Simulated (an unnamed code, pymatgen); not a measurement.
# From a powder pattern to the unit cell

Radiation: neutrons of λ = 2.41 Å. One phase. Its formula is ZrCuGePb. Its calculated density is 9.25 g/cm³.

The pattern is calculated, not measured: kinematic powder neutron diffraction, constant wavelength, bound coherent scattering lengths of natural elements, Lorentz factor 1/(sin² θ cos θ), nuclear scattering alone (pymatgen; isotropic B of 0.39 Å² (Pb), 0.59 Å² (Zr), 0.61 Å² (Ge) and 0.48 Å² (Cu)). Listed are lines of intensity 0.1 or more between 5° and 110°.

```tsv
2θ (°)	d (Å)	I
14.743	9.3917	1.4
29.738	4.6959	0.5
37.603	3.7388	0.7
45.277	3.1306	1.4
46.094	3.0780	13.2
51.871	2.7552	1.1
58.072	2.4827	0.6
58.758	2.4563	100.0
61.757	2.3479	13.0
69.266	2.1203	2.1
72.500	2.0379	44.1
72.639	2.0345	15.7
74.468	1.9915	0.3
79.811	1.8783	0.2
80.270	1.8694	0.4
82.902	1.8203	6.5
84.666	1.7893	0.5
89.748	1.7079	2.1
89.881	1.7059	4.1
90.333	1.6992	9.9
99.813	1.5752	0.6
99.948	1.5736	1.1
100.677	1.5653	4.8
103.066	1.5390	28.8
```

Q: What are the crystal system, the lattice parameters and the possible space groups?

The lines index on tetragonal axes, where 1/d² = (h² + k²)/a² + l²/c². Least squares over the listed lines gives 1/a² = 0.060200 and 1/c² = 0.011337 Å⁻².

| 2θ (°) | 1/d² obs | hkl | 1/d² calc |
| --- | --- | --- | --- |
| 14.743 | 0.01134 | 001 | 0.01134 |
| 29.738 | 0.04535 | 002 | 0.04535 |
| 37.603 | 0.07154 | 101 | 0.07154 |
| 45.277 | 0.10204 | 003 | 0.10204 |
| 46.094 | 0.10555 | 102 | 0.10555 |
| 51.871 | 0.13174 | 111 | 0.13174 |
| 58.072 | 0.16224 | 103 | 0.16224 |
| 58.758 | 0.16575 | 112 | 0.16575 |
| 61.757 | 0.18140 | 004 | 0.18140 |
| 69.266 | 0.22244 | 113 | 0.22244 |
| 72.500 | 0.24080 | 200 | 0.24080 |
| 72.639 | 0.24160 | 104 | 0.24160 |
| 74.468 | 0.25214 | 201 | 0.25214 |
| 79.811 | 0.28343 | 005 | 0.28343 |

(The table shows the first 14 lines; the rest index alike.) Cell: a = 4.0757 Å, c = 9.3917 Å; volume 156.0 Å³.

In the true structure no condition holds for general hkl: the lattice is primitive. Further conditions: hk0: h+k=2n (conditions on zones mark glide planes, those on rows screw axes). Absences alone leave P4/n and P4/nmm; intensities must choose among them.

Z = ρV/(1.6605 M) = 9.25 × 156.0/(1.6605 × 434.61) = 2.00, so Z = 2.

The pattern was computed from this structure, ZrCuGePb, P4/nmm (no. 129, origin choice 1):

| site | atom | x | y | z |
| --- | --- | --- | --- | --- |
| 2c | Pb | 1/2 | 0 | 0.6898 |
| 2c | Zr | 1/2 | 0 | 0.2246 |
| 2a | Ge | 0 | 0 | 0 |
| 2b | Cu | 0 | 0 | 1/2 |

The structure is made up (other elements in a known structure type) and was relaxed with DFT (PBE) in that symmetry; it need not be stable.

What the underlying runs cost (ZrCuGePb), all on 4 threads of Intel Xeon Platinum 8581C at 2.10GHz (Emerald Rapids), shared host:

| program | run | level | atoms | k-mesh | cutoff | wall time |
| --- | --- | --- | --- | --- | --- | --- |
| pymatgen | neutron powder pattern | – | – | – | – | 1.1 s |
| unnamed code | cell relaxation | PBE, spin-polarised | 8 | 7×7×3 | 420 eV | 38 s |

[Logs are printed without paths, hosts, clocks, repeated set-up lines and the standing remarks that a program may print on its own settings, such as how far it seeks lower states.]

[A formula made up here can match a known compound.]
